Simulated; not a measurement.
**Residual resistivity of an alloy: Ru(0001) with 2 layers of random Ru-Cu, 2x2**

How strongly does chemical disorder scatter in Ru(0001) with 2 layers of random Ru-Cu, 2x2?

Main program and level: unnamed code; plane-wave DFT, PBE, PAW files; ballistic transport by layer matching (Landauer), zero bias; PAW set soft_1.

## 1. Starting point

The cell holds 48 atoms: 42 Ru and 6 Cu. Its edges and angles: a = 5.412 Å, b = 5.412 Å, c = 25.691 Å, α = 90.0°, β = 90.0°, γ = 120.0°. It derives from Ru. Regions: lead, 40 atoms (40 Ru); scattering region, 8 atoms (6 Cu and 2 Ru). The structure is stacked along c, and the current runs across the ab planes.

## 2. With 2 alloy layers

In 2 layers a share of 0.75 of the sites is given to Cu at random. The layers about the cell's end stay perfect and serve as the lead. Energies from -0.05 to 0.05 eV in steps of 0.05 eV are too few for the program's thermal sum, so it prints no conductance; for a metal the transmission near the Fermi level serves, at a fraction of the cost.

Contents of input.yaml:

```yaml
crystal:
  lattice:
    - [5.4116, 0.0, 0.0]
    - [-2.7058, 4.6865830751, 0.0]
    - [0.0, 0.0, 25.6914]
  atoms:
    - { symbol: Ru, position: [0.1666666667, 0.3333333333, 0.0416666667] }
    - { symbol: Ru, position: [0.1666666667, 0.8333333333, 0.0416666667] }
    - { symbol: Ru, position: [0.6666666667, 0.3333333333, 0.0416666667] }
    - { symbol: Ru, position: [0.6666666667, 0.8333333333, 0.0416666667] }
    - { symbol: Ru, position: [0.3333333333, 0.1666666667, 0.125] }
    - { symbol: Ru, position: [0.3333333333, 0.6666666667, 0.125] }
    - { symbol: Ru, position: [0.8333333333, 0.1666666667, 0.125] }
    - { symbol: Ru, position: [0.8333333333, 0.6666666667, 0.125] }
    - { symbol: Ru, position: [0.1666666667, 0.3333333333, 0.2083333333] }
    - { symbol: Ru, position: [0.1666666667, 0.8333333333, 0.2083333333] }
    - { symbol: Ru, position: [0.6666666667, 0.3333333333, 0.2083333333] }
    - { symbol: Ru, position: [0.6666666667, 0.8333333333, 0.2083333333] }
    - { symbol: Ru, position: [0.3333333333, 0.1666666667, 0.2916666667] }
    - { symbol: Ru, position: [0.3333333333, 0.6666666667, 0.2916666667] }
    - { symbol: Ru, position: [0.8333333333, 0.1666666667, 0.2916666667] }
    - { symbol: Ru, position: [0.8333333333, 0.6666666667, 0.2916666667] }
    - { symbol: Ru, position: [0.1666666667, 0.3333333333, 0.375] }
    - { symbol: Ru, position: [0.1666666667, 0.8333333333, 0.375] }
    - { symbol: Ru, position: [0.6666666667, 0.3333333333, 0.375] }
    - { symbol: Ru, position: [0.6666666667, 0.8333333333, 0.375] }
    - { symbol: Cu, position: [0.3333333333, 0.1666666667, 0.4583333333] }
    - { symbol: Ru, position: [0.3333333333, 0.6666666667, 0.4583333333] }
    - { symbol: Cu, position: [0.8333333333, 0.1666666667, 0.4583333333] }
    - { symbol: Cu, position: [0.8333333333, 0.6666666667, 0.4583333333] }
    - { symbol: Ru, position: [0.1666666667, 0.3333333333, 0.5416666667] }
    - { symbol: Cu, position: [0.1666666667, 0.8333333333, 0.5416666667] }
    - { symbol: Cu, position: [0.6666666667, 0.3333333333, 0.5416666667] }
    - { symbol: Cu, position: [0.6666666667, 0.8333333333, 0.5416666667] }
    - { symbol: Ru, position: [0.3333333333, 0.1666666667, 0.625] }
    - { symbol: Ru, position: [0.3333333333, 0.6666666667, 0.625] }
    - { symbol: Ru, position: [0.8333333333, 0.1666666667, 0.625] }
    - { symbol: Ru, position: [0.8333333333, 0.6666666667, 0.625] }
    - { symbol: Ru, position: [0.1666666667, 0.3333333333, 0.7083333333] }
    - { symbol: Ru, position: [0.1666666667, 0.8333333333, 0.7083333333] }
    - { symbol: Ru, position: [0.6666666667, 0.3333333333, 0.7083333333] }
    - { symbol: Ru, position: [0.6666666667, 0.8333333333, 0.7083333333] }
    - { symbol: Ru, position: [0.3333333333, 0.1666666667, 0.7916666667] }
    - { symbol: Ru, position: [0.3333333333, 0.6666666667, 0.7916666667] }
    - { symbol: Ru, position: [0.8333333333, 0.1666666667, 0.7916666667] }
    - { symbol: Ru, position: [0.8333333333, 0.6666666667, 0.7916666667] }
    - { symbol: Ru, position: [0.1666666667, 0.3333333333, 0.875] }
    - { symbol: Ru, position: [0.1666666667, 0.8333333333, 0.875] }
    - { symbol: Ru, position: [0.6666666667, 0.3333333333, 0.875] }
    - { symbol: Ru, position: [0.6666666667, 0.8333333333, 0.875] }
    - { symbol: Ru, position: [0.3333333333, 0.1666666667, 0.9583333333] }
    - { symbol: Ru, position: [0.3333333333, 0.6666666667, 0.9583333333] }
    - { symbol: Ru, position: [0.8333333333, 0.1666666667, 0.9583333333] }
    - { symbol: Ru, position: [0.8333333333, 0.6666666667, 0.9583333333] }
kpoints:
  mp_grid: { grid: [5, 5, 1] }
hamiltonian:
  xc: pbe
  pseudopotentials: { kind: paw, paw: { folder: soft_1 } }
scf:
  occupations: { method: fermi_dirac, width: 0.1 }
output:
  transmission:
    leads: [[0, 8]]
    kmesh: [10, 10]
    e_range: [-0.05, 0.05]
    de: 0.05
  write_potential: true
  write_density: true
  volumetric_format: npy
```

Launch:

```
> dft run input.yaml --threads 4 --pin off --max-ram 15360MiB --backend cpu --events-out ev --progress --plain --runs-dir out
```

Numbers of over 12 decimals in the logs are rounded to 6 here.

The log of the run:

```text
Engine: dft, x86_64-unknown-linux-gnu
Pseudopotentials: kind: paw
Pseudopotential: Ru, paw, valence charge 16, recommended cutoff 420 eV (normal), soft_1/Ru.paw
Pseudopotential: Cu, paw, valence charge 19, recommended cutoff 420 eV (normal), soft_1/Cu.paw
Functional definition: PBE
  parameter kappa = 0.804
  parameter beta = 0.066725
  exchange = pbe_x(kappa = kappa, mu = beta*pi^2/3)
  correlation = pbe_c(beta = beta)
Crystal: 48 atoms, lattice volume = 651.583 Å³
Basis set: ecut = 420 eV, 12691 PW (Γ)
Bands: 472, of which v1, the nominal top of the filled ones, is band 393 counted from 1 (392 counted from 0)
Symmetry: 4 space group operations
Space group: C2/m (ITA 12), of the structure as read, at distance tolerance 8.7e-5 Å
k-points: 9 of 25
Non-local potential: Ru, projectors of the file, l = 0: 3, l = 1: 2, l = 2: 2, l = 3: 1
Non-local potential: Cu, projectors of the file, l = 0: 3, l = 1: 2, l = 2: 3, l = 3: 1
PAW form: soft (Blöchl's): semilocal exchange-correlation on the pseudo side does not see the compensation charge
PAW one-centre angular grid: Ru, 590 points (default); XC on 64 Gauss nodes
PAW one-centre angular grid: Cu, 590 points (default); XC on 64 Gauss nodes
Initial density: superposition of atomic densities (chi_scale 0.1, normalization cell, long waves of neutral atoms (reshape's long-wave potential 7.59 eV rms, cloud 2.78 Å wide))
Initial wavefunctions: pseudopotential atomic-orbital guess
Functional: x = pbe(κ = 0.804, μ = 0.219515), c = pbe(β = 0.066725)
SCF iter   1: F=—  HF=-286687.320972 eV  |F-HF|=—  |Δ(HF+E_count)|=         —  Δρ=1.27e-1  dr2=1.85e2  ethr=3.10e-3  ⟨swp⟩=5.1  Hψ=13104  notcnv=0  defer=10
preconditioner: auto → Kerker (q_TF=auto, 2.815 Å⁻¹)  [metal: Δε(μ)=0.020 eV  Ē_g=5.592 eV  σ=0.100 eV  W_gap=0.05  n_scr=268 (ndim 8)  ℏωp=29.2 eV  f_vac=0.000  D(μ)=37.59/eV (n_scr^D=380)]
SCF iter   2: F=—  HF=-286662.632746 eV  |F-HF|=—  |Δ(HF+E_count)|=    2.47e1  Δρ=6.21e-2  dr2=5.99e1  ethr=3.10e-3  ⟨swp⟩=2.0  Hψ=7565  notcnv=0  defer=114
SCF iter   3: F=—  HF=-286655.820653 eV  |F-HF|=—  |Δ(HF+E_count)|=    6.81e0  Δρ=2.50e-2  dr2=8.94e0  ethr=3.10e-3  ⟨swp⟩=2.6  Hψ=6680  notcnv=0  defer=114
SCF iter   4: F=—  HF=-286655.533653 eV  |F-HF|=—  |Δ(HF+E_count)|=   2.87e-1  Δρ=5.83e-3  dr2=7.21e-1  ethr=1.14e-3  ⟨swp⟩=2.0  Hψ=6308  notcnv=0  defer=110
SCF iter   5: F=—  HF=-286655.512041 eV  |F-HF|=—  |Δ(HF+E_count)|=   2.16e-2  Δρ=1.51e-3  dr2=3.62e-1  ethr=9.17e-5  ⟨swp⟩=2.0  Hψ=4757  notcnv=0  defer=110
SCF iter   6: F=—  HF=-286655.508148 eV  |F-HF|=—  |Δ(HF+E_count)|=   3.89e-3  Δρ=7.30e-4  dr2=1.53e-2  ethr=4.60e-5  ⟨swp⟩=1.0  Hψ=4138  notcnv=0  defer=110
SCF iter   7: F=—  HF=-286655.507637 eV  |F-HF|=—  |Δ(HF+E_count)|=   5.10e-4  Δρ=4.02e-4  dr2=2.35e-3  ethr=1.95e-6  ⟨swp⟩=2.1  Hψ=7441  notcnv=0  defer=110
SCF iter   8: F=—  HF=-286655.507602 eV  |F-HF|=—  |Δ(HF+E_count)|=   3.55e-5  Δρ=2.01e-4  dr2=1.04e-3  ethr=2.99e-7  ⟨swp⟩=2.0  Hψ=7466  notcnv=0  defer=110
SCF iter   9: F=—  HF=-286655.507566 eV  |F-HF|=—  |Δ(HF+E_count)|=   3.65e-5  Δρ=1.88e-4  dr2=2.54e-4  ethr=1.33e-7  ⟨swp⟩=2.1  Hψ=7495  notcnv=0  defer=110
SCF iter  10: F=—  HF=-286655.507545 eV  |F-HF|=—  |Δ(HF+E_count)|=   2.07e-5  Δρ=2.95e-5  dr2=2.28e-5  ethr=3.24e-8  ⟨swp⟩=2.0  Hψ=7528  notcnv=0  defer=110
SCF iter  11: F=—  HF=-286655.508572 eV  |F-HF|=—  |Δ(HF+E_count)|=   1.03e-3  Δρ=6.54e-6  dr2=6.22e-7  ethr=2.90e-9  ⟨swp⟩=2.0  Hψ=6736  notcnv=0  defer=110
SCF iter  12: F=-286655.508571 eV  HF=-286655.508572 eV  |F-HF|=2.97e-8  |Δ(HF+E_count)|=   2.77e-8  Δρ=1.56e-6  dr2=3.41e-8  ethr=1.27e-11  ⟨swp⟩=8.1  Hψ=9814  notcnv=0
SCF 1 converged in 12 iterations: F = -286655.508571 eV  dr2 = 3.41e-8
  greatest PAW one-centre occupation: 1.000 electrons in one spin orbital (limit 2), on the Ru atom at site 37 (counted from 0), in its partial waves of l = 0
transmission: 152 of 1488 steps passed
transmission: 299 of 1488 steps passed
[...]
transmission: 1488 of 1488 steps passed
SCF converged after 12 iterations
Free energy (F): -286655.508571 eV
Harris-Foulkes:  -286655.508572 eV  (|F-HF|=2.97e-8)
Internal energy: -286654.015285 eV  (E = F + TS)
E sigma→0 (E₀):  -286654.761928 eV
Entropy (-TS):   -1.493286 eV (-31.110 meV/atom)
Fermi energy:    22.122306 eV
--- Per-component energies (eV) ---
  E_band       = -4689.259482
  E_kinetic    = 20887.295430
  E_local      = -85748.066200  (includes V_loc(G=0)·N_el)
  E_nonlocal   = 22661.235846
  E_hartree    = 31758.654021
  E_xc         = -7552.046271
  E_vxc        = -9561.190750  (∫ρ·V_xc dr)
  E_paw        = -157945.054354  (= ΣΔE_a)
  E_vpaw       = -16445.873255  (= ΣTr[D̂ρ^β])
  E_aug_tail   = 0.032129  (compensation charges beyond the density's cutoff)
  E_ewald      = -110716.065886
  E_smearing   = -1.493286  (= −TS)
  E_closure    = 0.000000  (closes the sum)
  Σ components = -286655.508571   (vs F -286655.508571, Δ=0.00e0)
--- Band table (eV; the first three rows and the last of 9) ---
  k-point 0: bands = [... 389 lower, 22.7924, 22.8852, 22.9176, 22.9542, 23.0335, 23.0358, 23.1772, 23.1791, ... 75 higher]
  k-point 1: bands = [... 389 lower, 22.3444, 22.4037, 22.4726, 22.4756, 22.5185, 22.5706, 22.6667, 22.6737, ... 75 higher]
  k-point 2: bands = [... 389 lower, 21.8147, 21.8660, 21.8862, 21.9052, 21.9315, 21.9658, 22.0576, 22.1534, ... 75 higher]
  k-point 8: bands = [... 389 lower, 21.8071, 21.9769, 21.9962, 22.0135, 22.0771, 22.1024, 22.1129, 22.1886, ... 75 higher]
--- Transmission ---
  basis      : 223 plane waves across, 48 finite elements along
  points     : 31, standing for a mesh of 10 x 10
  energies   : 3 from -0.050000 to 0.050000 eV about the Fermi level, 0.050000 eV apart; the leads are filled to 0.000000 eV, and channels, transmission and decay are at 0.000000 eV
  crystal 0  : Ru8, at the sites [0, 8], period 4.2819 Å, over 21.41 Å; its Hamiltonian steps by up to 31.6 meV: too much for a lead, lay more layers or, if its atoms are ordered, name the step of that order
    offset         : up to 0.0000 Å between an atom of the period and one for which it stands
    channels       : 5.280000e0 a spin
    conductance    : none, the energies end too early or step too widely for 300 K: set another output.transmission.e_range or a lower de, or, where they end at an eighth of basis.ecutwfc, a higher one
  junction   : crystal 0 to crystal 0, 0.70 to 22.11 Å
    transmission   : 1.887414e0 a spin
    conductance    : none, the energies end too early or step too widely for 300 K: set another output.transmission.e_range or a lower de, or, where they end at an eighth of basis.ecutwfc, a higher one
```

It took 2.8 min on 4 threads of Intel Xeon Platinum 8375C at 2.90GHz (Ice Lake), shared host; peak memory 6 GiB.

In the SCF lines HF is the Harris–Foulkes energy and dr2 the Hartree energy of the density residual, in eV; the loop may stop once dr2 is under the threshold and the program's other checks hold. Hψ counts applications of the Hamiltonian.

Numbers from this step:

* free energy: -286655.5086 eV
* energy at zero smearing: -286654.7619 eV
* Fermi energy: 22.12 eV
* cell area: 25.36 Å²
* transmission per spin nearest the Fermi level: 1.887
* open channels per spin nearest the Fermi level: 5.28
* step of the lead's potential: 31.6 meV

Per spin. Transmission, zone mean against energy, zero at the Fermi level:

```tsv
energy (eV)	transmission, zone mean
-0.0500	1.94
0.0000	1.89
0.0500	1.91
```

Per spin. Table of open channels, zone mean, lead by energy, zero at the Fermi level:

```tsv
energy (eV)	open channels, zone mean, lead
-0.0500	5.16
0.0000	5.28
0.0500	5.88
```

Transmission over k1 and k2. At 0.0000 eV from the Fermi level.

Ten even steps from '_' (0.49) to '@' (6.55):
```
..........__..____..
____....::......__..
____..--++++::......
..__..++@@@@++....::
::....--@@@@@@--....
..::....++@@@@++..__
__......::++++--..__
__..__......::....__
....____..__........
::::......__......::
```
Columns: k1 (b1) from -0.5 to 0.4; rows upwards: k2 (b2) from -0.5 to 0.4.

Open channels over k1 and k2. At 0.0000 eV from the Fermi level.

Values, 10 rows by 10 columns:
```
 4.0  6.0  5.0  5.0  5.0  6.0  4.0  3.0  2.0  3.0
 3.0  5.0  5.0  5.0  5.0  5.0  5.0  3.0  2.0  2.0
 3.0  5.0  5.0  7.0  9.0  7.0  5.0  5.0  3.0  3.0
 4.0  5.0  5.0  9.0 12.0 12.0  9.0  5.0  5.0  4.0
 6.0  6.0  5.0  7.0 12.0 12.0 12.0  7.0  5.0  6.0
 4.0  4.0  5.0  5.0  9.0 12.0 12.0  9.0  5.0  5.0
 3.0  3.0  3.0  5.0  5.0  7.0  9.0  7.0  5.0  5.0
 3.0  2.0  2.0  3.0  5.0  5.0  5.0  5.0  5.0  5.0
 4.0  3.0  2.0  3.0  4.0  6.0  5.0  5.0  5.0  6.0
 6.0  4.0  3.0  3.0  4.0  6.0  4.0  3.0  3.0  4.0
```
Columns: k1 (b1) from -0.5 to 0.4; rows upwards: k2 (b2) from -0.5 to 0.4.

Over the solved energies the transmission per spin lies between 1.89 and 1.94, out of 5.44 channels of the lead on average (up to 5.88). The log calls the step of a lead's potential too much.

## 3. With 6 alloy layers

In 6 layers a share of 0.75 of the sites is given to Cu at random. A fresh draw is used; the growth of the resistance with length is what counts.

System of this step: Ru(0001) with 6 layers of random Ru-Cu, 2x2. The cell holds 64 atoms: 46 Ru and 18 Cu. Cell: a = 5.412 Å, b = 5.412 Å, c = 34.255 Å, α = 90.0°, β = 90.0°, γ = 120.0°. It derives from Ru. Regions: lead, 40 atoms (40 Ru); scattering region, 24 atoms (6 Ru and 18 Cu). The structure is stacked along c, and the current runs across the ab planes.

Contents of input.yaml:

```yaml
crystal:
  lattice:
    - [5.4116, 0.0, 0.0]
    - [-2.7058, 4.6865830751, 0.0]
    - [0.0, 0.0, 34.2552]
  atoms:
    - { symbol: Ru, position: [0.1666666667, 0.3333333333, 0.03125] }
    - { symbol: Ru, position: [0.1666666667, 0.8333333333, 0.03125] }
    - { symbol: Ru, position: [0.6666666667, 0.3333333333, 0.03125] }
    - { symbol: Ru, position: [0.6666666667, 0.8333333333, 0.03125] }
    - { symbol: Ru, position: [0.3333333333, 0.1666666667, 0.09375] }
    - { symbol: Ru, position: [0.3333333333, 0.6666666667, 0.09375] }
    - { symbol: Ru, position: [0.8333333333, 0.1666666667, 0.09375] }
    - { symbol: Ru, position: [0.8333333333, 0.6666666667, 0.09375] }
    - { symbol: Ru, position: [0.1666666667, 0.3333333333, 0.15625] }
    - { symbol: Ru, position: [0.1666666667, 0.8333333333, 0.15625] }
    - { symbol: Ru, position: [0.6666666667, 0.3333333333, 0.15625] }
    - { symbol: Ru, position: [0.6666666667, 0.8333333333, 0.15625] }
    - { symbol: Ru, position: [0.3333333333, 0.1666666667, 0.21875] }
    - { symbol: Ru, position: [0.3333333333, 0.6666666667, 0.21875] }
    - { symbol: Ru, position: [0.8333333333, 0.1666666667, 0.21875] }
    - { symbol: Ru, position: [0.8333333333, 0.6666666667, 0.21875] }
    - { symbol: Ru, position: [0.1666666667, 0.3333333333, 0.28125] }
    - { symbol: Ru, position: [0.1666666667, 0.8333333333, 0.28125] }
    - { symbol: Ru, position: [0.6666666667, 0.3333333333, 0.28125] }
    - { symbol: Ru, position: [0.6666666667, 0.8333333333, 0.28125] }
    - { symbol: Ru, position: [0.3333333333, 0.1666666667, 0.34375] }
    - { symbol: Cu, position: [0.3333333333, 0.6666666667, 0.34375] }
    - { symbol: Cu, position: [0.8333333333, 0.1666666667, 0.34375] }
    - { symbol: Ru, position: [0.8333333333, 0.6666666667, 0.34375] }
    - { symbol: Cu, position: [0.1666666667, 0.3333333333, 0.40625] }
    - { symbol: Ru, position: [0.1666666667, 0.8333333333, 0.40625] }
    - { symbol: Cu, position: [0.6666666667, 0.3333333333, 0.40625] }
    - { symbol: Cu, position: [0.6666666667, 0.8333333333, 0.40625] }
    - { symbol: Cu, position: [0.3333333333, 0.1666666667, 0.46875] }
    - { symbol: Cu, position: [0.3333333333, 0.6666666667, 0.46875] }
    - { symbol: Ru, position: [0.8333333333, 0.1666666667, 0.46875] }
    - { symbol: Cu, position: [0.8333333333, 0.6666666667, 0.46875] }
    - { symbol: Cu, position: [0.1666666667, 0.3333333333, 0.53125] }
    - { symbol: Cu, position: [0.1666666667, 0.8333333333, 0.53125] }
    - { symbol: Cu, position: [0.6666666667, 0.3333333333, 0.53125] }
    - { symbol: Cu, position: [0.6666666667, 0.8333333333, 0.53125] }
    - { symbol: Cu, position: [0.3333333333, 0.1666666667, 0.59375] }
    - { symbol: Ru, position: [0.3333333333, 0.6666666667, 0.59375] }
    - { symbol: Cu, position: [0.8333333333, 0.1666666667, 0.59375] }
    - { symbol: Ru, position: [0.8333333333, 0.6666666667, 0.59375] }
    - { symbol: Cu, position: [0.1666666667, 0.3333333333, 0.65625] }
    - { symbol: Cu, position: [0.1666666667, 0.8333333333, 0.65625] }
    - { symbol: Cu, position: [0.6666666667, 0.3333333333, 0.65625] }
    - { symbol: Cu, position: [0.6666666667, 0.8333333333, 0.65625] }
    - { symbol: Ru, position: [0.3333333333, 0.1666666667, 0.71875] }
    - { symbol: Ru, position: [0.3333333333, 0.6666666667, 0.71875] }
    - { symbol: Ru, position: [0.8333333333, 0.1666666667, 0.71875] }
    - { symbol: Ru, position: [0.8333333333, 0.6666666667, 0.71875] }
    - { symbol: Ru, position: [0.1666666667, 0.3333333333, 0.78125] }
    - { symbol: Ru, position: [0.1666666667, 0.8333333333, 0.78125] }
    - { symbol: Ru, position: [0.6666666667, 0.3333333333, 0.78125] }
    - { symbol: Ru, position: [0.6666666667, 0.8333333333, 0.78125] }
    - { symbol: Ru, position: [0.3333333333, 0.1666666667, 0.84375] }
    - { symbol: Ru, position: [0.3333333333, 0.6666666667, 0.84375] }
    - { symbol: Ru, position: [0.8333333333, 0.1666666667, 0.84375] }
    - { symbol: Ru, position: [0.8333333333, 0.6666666667, 0.84375] }
    - { symbol: Ru, position: [0.1666666667, 0.3333333333, 0.90625] }
    - { symbol: Ru, position: [0.1666666667, 0.8333333333, 0.90625] }
    - { symbol: Ru, position: [0.6666666667, 0.3333333333, 0.90625] }
    - { symbol: Ru, position: [0.6666666667, 0.8333333333, 0.90625] }
    - { symbol: Ru, position: [0.3333333333, 0.1666666667, 0.96875] }
    - { symbol: Ru, position: [0.3333333333, 0.6666666667, 0.96875] }
    - { symbol: Ru, position: [0.8333333333, 0.1666666667, 0.96875] }
    - { symbol: Ru, position: [0.8333333333, 0.6666666667, 0.96875] }
kpoints:
  mp_grid: { grid: [5, 5, 1] }
hamiltonian:
  xc: pbe
  pseudopotentials: { kind: paw, paw: { folder: soft_1 } }
scf:
  occupations: { method: fermi_dirac, width: 0.1 }
output:
  transmission:
    leads: [[0, 8]]
    kmesh: [10, 10]
    e_range: [-0.05, 0.05]
    de: 0.05
  write_potential: true
  write_density: true
  volumetric_format: npy
```

The log of the run:

```text
[...]
Crystal: 64 atoms, lattice volume = 868.777 Å³
Basis set: ecut = 420 eV, 16909 PW (Γ)
Bands: 647, of which v1, the nominal top of the filled ones, is band 539 counted from 1 (538 counted from 0)
Symmetry: 1 space group operations
[...]
k-points: 13 of 25 (time reversal used)
[...]
SCF iter   1: F=—  HF=-389709.066632 eV  |F-HF|=—  |Δ(HF+E_count)|=         —  Δρ=1.33e-1  dr2=4.53e2  ethr=3.10e-3  ⟨swp⟩=5.0  Hψ=24876  notcnv=0  defer=67
[...]
SCF iter  15: F=-389668.714796 eV  HF=-389668.714796 eV  |F-HF|=7.68e-8  |Δ(HF+E_count)|=   1.30e-8  Δρ=1.78e-6  dr2=7.52e-8  ethr=9.28e-12  ⟨swp⟩=8.2  Hψ=20596  notcnv=0
SCF 1 converged in 15 iterations: F = -389668.714796 eV  dr2 = 7.52e-8
[...]
transmission: 319 of 3172 steps passed
transmission: 636 of 3172 steps passed
[...]
transmission: 3172 of 3172 steps passed
SCF converged after 15 iterations
Free energy (F): -389668.714796 eV
[...]
Internal energy: -389666.715422 eV  (E = F + TS)
E sigma→0 (E₀):  -389667.715109 eV
Entropy (-TS):   -1.999374 eV (-31.240 meV/atom)
Fermi energy:    20.549566 eV
[...]
--- Band table (eV; the first three rows and the last of 13) ---
  k-point 0: bands = [... 535 lower, 21.1817, 21.1916, 21.1998, 21.2288, 21.2307, 21.2689, 21.2914, 21.3291, ... 104 higher]
  k-point 1: bands = [... 535 lower, 20.7424, 20.7727, 20.8070, 20.8298, 20.8737, 20.9792, 20.9847, 21.0485, ... 104 higher]
  k-point 2: bands = [... 535 lower, 20.3007, 20.3090, 20.3332, 20.3870, 20.4451, 20.4718, 20.4838, 20.5334, ... 104 higher]
  k-point 12: bands = [... 535 lower, 20.3492, 20.3983, 20.4479, 20.4737, 20.4802, 20.5297, 20.5465, 20.5893, ... 104 higher]
--- Transmission ---
  basis      : 223 plane waves across, 61 finite elements along
  points     : 52, standing for a mesh of 10 x 10
[...]
channels       : 5.280000e0 a spin
[...]
junction   : crystal 0 to crystal 0, 0.70 to 30.67 Å
    transmission   : 9.736694e-1 a spin
[...]
```

It took 9.9 min on 4 threads; peak memory 7.9 GiB; 37 min of CPU time.

Numbers from this step:

```yaml
free_energy: -389668.7148 eV
energy_at_zero_smearing: -389667.7151 eV
fermi_energy: 20.55 eV
transmission_per_spin_nearest_the_fermi_level: 0.9737
step_of_the_lead_s_potential: 16.7 meV
```

Per spin. The transmission, zone mean by energy, zero at the Fermi level:

```tsv
energy (eV)	transmission, zone mean
-0.0500	0.981
0.0000	0.974
0.0500	0.845
```

Over the solved energies the transmission per spin lies between 0.845 and 0.981, out of 5.46 channels of the lead on average (up to 5.94).

(Continued in part 2 of 2.)

[Logs are printed without paths, hosts, clocks, repeated set-up lines and the standing remarks that a program may print on its own settings, such as how far it seeks lower states.]

[Hosts, paths, dates, database ids (printed as entryN), source tags and the programs' standing remarks are cut or masked in the printed files.]
